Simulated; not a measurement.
# A defect in a wire: (2,2) C nanotube, N in place of one C, part 2 of 5

Aim: how much does this defect scatter, and at which energies?

DFT PBE, plane waves, PAW; relaxation of a wire's period (the session's first sound run).

So far. Step 2 (Relaxation of atoms and period): The cell's length comes to 2.582 Å with spin left out.

## (3) The wire at its relaxed period

This step: DFT PBE, plane waves, PAW; channels and complex bands of a perfect wire.

At the relaxed period the Bloch states of the perfect wire are found at each energy: those that move forward count the open channels, and those that decay describe how a disturbance dies away inside the wire itself. An energy step of 0.05 eV is too coarse for the program's thermal average, and saves time.

Contents of input.yaml:

```yaml
crystal:
  lattice:
    - [9.512, 0.0, 0.0]
    - [0.0, 9.512, 0.0]
    - [0.0, 0.0, 2.5822925921]
  atoms:
    - { symbol: C, position: [0.622146589, 0.583644674, 0.0] }
    - { symbol: C, position: [0.634852157, 0.438581394, 0.0] }
    - { symbol: C, position: [0.416355326, 0.622146589, 0.5] }
    - { symbol: C, position: [0.561418606, 0.634852157, 0.5] }
    - { symbol: C, position: [0.438581394, 0.365147843, 0.5] }
    - { symbol: C, position: [0.583644674, 0.377853411, 0.5] }
    - { symbol: C, position: [0.365147843, 0.561418606, 0.0] }
    - { symbol: C, position: [0.377853411, 0.416355326, 0.0] }
kpoints:
  mp_grid: { grid: [1, 1, 31] }
scf:
  occupations: { method: fermi_dirac, width: 0.05 }
hamiltonian:
  xc: pbe
output:
  transmission:
    e_range: [-1.5, 1.5]
    de: 0.05
    kmesh: [1, 1]
    reduced_basis: true
    leads: [[0, 0]]
basis:
  ecutwfc: "340 eV"
```

On the command line:

```console
$ dft run input.yaml --threads 8 --pin off --max-ram 16384MiB --backend cpu --events-out ev --progress --plain --runs-dir out
```

Numbers of over 12 decimals in the logs are rounded to 6 here.

The program printed:

```text
Warning: basis.ecutwfc = 340 eV is below the records' recommended 420 eV, and the density's cutoff is lower with it unless basis.ecutrho_ratio is high enough to keep the records' density cutoff: compare with a run at a higher cutoff
[...]
Crystal: 8 atoms, lattice volume = 233.641 Å³
Basis set: ecut = 340 eV, 3311 PW (Γ)
Bands: 24, of which v1, the nominal top of the filled ones, is band 16 counted from 1 (15 counted from 0)
Symmetry: 8 space group operations
[...]
k-points: 16 of 31
[...]
SCF iter   1: F=—  HF=-1998.672916 eV  |F-HF|=—  |Δ(HF+E_count)|=         —  Δρ=8.38e-3  dr2=8.85e-2  ethr=1.77e-3  ⟨swp⟩=8.1  Hψ=2429  notcnv=0  defer=2
[...]
SCF iter   7: F=-1998.671420 eV  HF=-1998.671420 eV  |F-HF|=1.43e-9  |Δ(HF+E_count)|=   1.01e-7  Δρ=1.09e-6  dr2=4.67e-9  ethr=2.56e-10  ⟨swp⟩=2.9  Hψ=1310  notcnv=0
SCF 1 converged in 7 iterations: F = -1998.671420 eV  dr2 = 4.67e-9
[...]
transmission: 4 of 4 steps passed
SCF converged after 7 iterations
Free energy (F): -1998.671420 eV
[...]
Internal energy: -1998.644801 eV  (E = F + TS)
E sigma→0 (E₀):  -1998.658111 eV
Entropy (-TS):   -0.026618 eV (-3.327 meV/atom)
Fermi energy:    -0.936218 eV
[...]
--- Band table (eV; the first three rows and the last of 16) ---
  k-point 0: bands = [... 12 lower, -4.7336, -4.5561, -3.5488, -1.2278, -0.2166, 0.8667, 2.1668, 2.1668, ... 4 higher]
  k-point 1: bands = [... 12 lower, -4.7202, -4.5806, -3.6213, -1.1939, -0.2033, 0.8774, 2.1703, 2.1703, ... 4 higher]
  k-point 2: bands = [... 12 lower, -4.6808, -4.6540, -3.8318, -1.1095, -0.1653, 0.9072, 2.1681, 2.1681, ... 4 higher]
  k-point 15: bands = [... 12 lower, -5.1083, -4.6329, -2.7684, -2.7684, -0.9270, -0.9270, 1.6151, 1.6868, ... 4 higher]
--- Transmission ---
  basis      : 641 plane waves across, 4 finite elements along
  points     : 1, standing for a mesh of 1 x 1
  energies   : 61 from -1.500000 to 1.500000 eV about the Fermi level, 0.050000 eV apart; the leads are filled to 0.000000 eV, and channels, transmission and decay are at 0.000000 eV
  crystal 0  : C8, at the sites [0, 0], period 2.5823 Å: whole cells are its period
    offset         : up to 0.0000 Å between an atom of the period and one for which it stands
    channels       : 2.000000e0 a spin
    conductance    : none, the energies end too early or step too widely for 300 K: set another output.transmission.e_range or a lower de, or, where they end at an eighth of basis.ecutwfc, a higher one
```

It took 2.1 min on 8 threads of Intel Xeon at 2.70GHz, shared host; peak memory 4.4 GiB.

The column dr2 measures how far the density is from self-consistency, as an energy; F and HF (Harris–Foulkes) agree once it is small.

Numbers from this step:

| Property | Result |
| --- | --- |
| energy at zero smearing | -1998.6581 eV |
| channels at the energy nearest the Fermi level, one spin | 2 |
| band gap | 0 eV |

The open channels of the lead, one spin by energy, zero at the Fermi level:

| energy (eV) | open channels of the lead, one spin |
| --- | --- |
| -1.50 | 1 |
| -1.40 | 1 |
| -1.35 | 1 |
| -1.25 | 1 |
| -1.20 | 1 |
| -1.10 | 1 |
| -1.00 | 1 |
| -0.95 | 1 |
| -0.85 | 1 |
| -0.75 | 1 |
| -0.70 | 1 |
| -0.60 | 1 |
| -0.55 | 1 |
| -0.45 | 1 |
| -0.35 | 1 |
| -0.30 | 2 |
| -0.20 | 2 |
| -0.10 | 2 |
| -0.05 | 2 |
| 0.00 | 2 |
| 0.05 | 2 |
| 0.10 | 2 |
| 0.20 | 2 |
| 0.30 | 2 |
| 0.35 | 2 |
| 0.45 | 2 |
| 0.55 | 2 |
| 0.60 | 2 |
| 0.70 | 2 |
| 0.75 | 3 |
| 0.85 | 3 |
| 0.95 | 3 |
| 1.00 | 3 |
| 1.10 | 3 |
| 1.20 | 3 |
| 1.25 | 3 |
| 1.35 | 3 |
| 1.40 | 3 |
| 1.50 | 3 |

The slowest values at each energy, most degenerate partners merged, listed up to 1.5 1/Å. Im kz of the slowest decaying states against energy, zero at the Fermi level:

| energy (eV) | decay 1 (Å⁻¹) | decay 2 (Å⁻¹) | decay 3 (Å⁻¹) | decay 4 (Å⁻¹) |
| --- | --- | --- | --- | --- |
| -1.400 | 0.200 | 0.296 | 0.299 | 0.413 |
| -1.200 | 0.220 | 0.284 | 0.314 | 0.415 |
| -1.000 | 0.225 | 0.263 | 0.331 | 0.417 |
| -0.800 | 0.219 | 0.220 | 0.236 | 0.346 |
| -0.600 | 0.196 | 0.203 | 0.359 | 0.419 |
| -0.400 | 0.123 | 0.174 | 0.370 | 0.419 |
| -0.200 | 0.126 | 0.381 | 0.419 | 0.640 |
| 0.000 | 0.0650 | 0.390 | 0.418 | 0.569 |
| 0.200 | 0.181 | 0.398 | 0.416 | 0.486 |
| 0.400 | 0.241 | 0.382 | 0.404 | 0.413 |
| 0.600 | 0.231 | 0.286 | 0.410 | 0.410 |
| 0.800 | 0.323 | 0.406 | 0.414 | 0.692 |
| 1.000 | 0.355 | 0.401 | 0.415 | 0.693 |
| 1.200 | 0.385 | 0.395 | 0.411 | 0.626 |
| 1.400 | 0.389 | 0.393 | 0.413 | 0.548 |

At the computed energy nearest the Fermi level there are 2 channels a spin.

(Part 2 of 5 ends here.)

[Logs are printed without paths, hosts, clocks, repeated set-up lines and the standing remarks that a program may print on its own settings, such as how far it seeks lower states.]

[Hosts, paths, dates, database ids (printed as entryN), source tags and the programs' standing remarks are cut or masked in the printed files.]
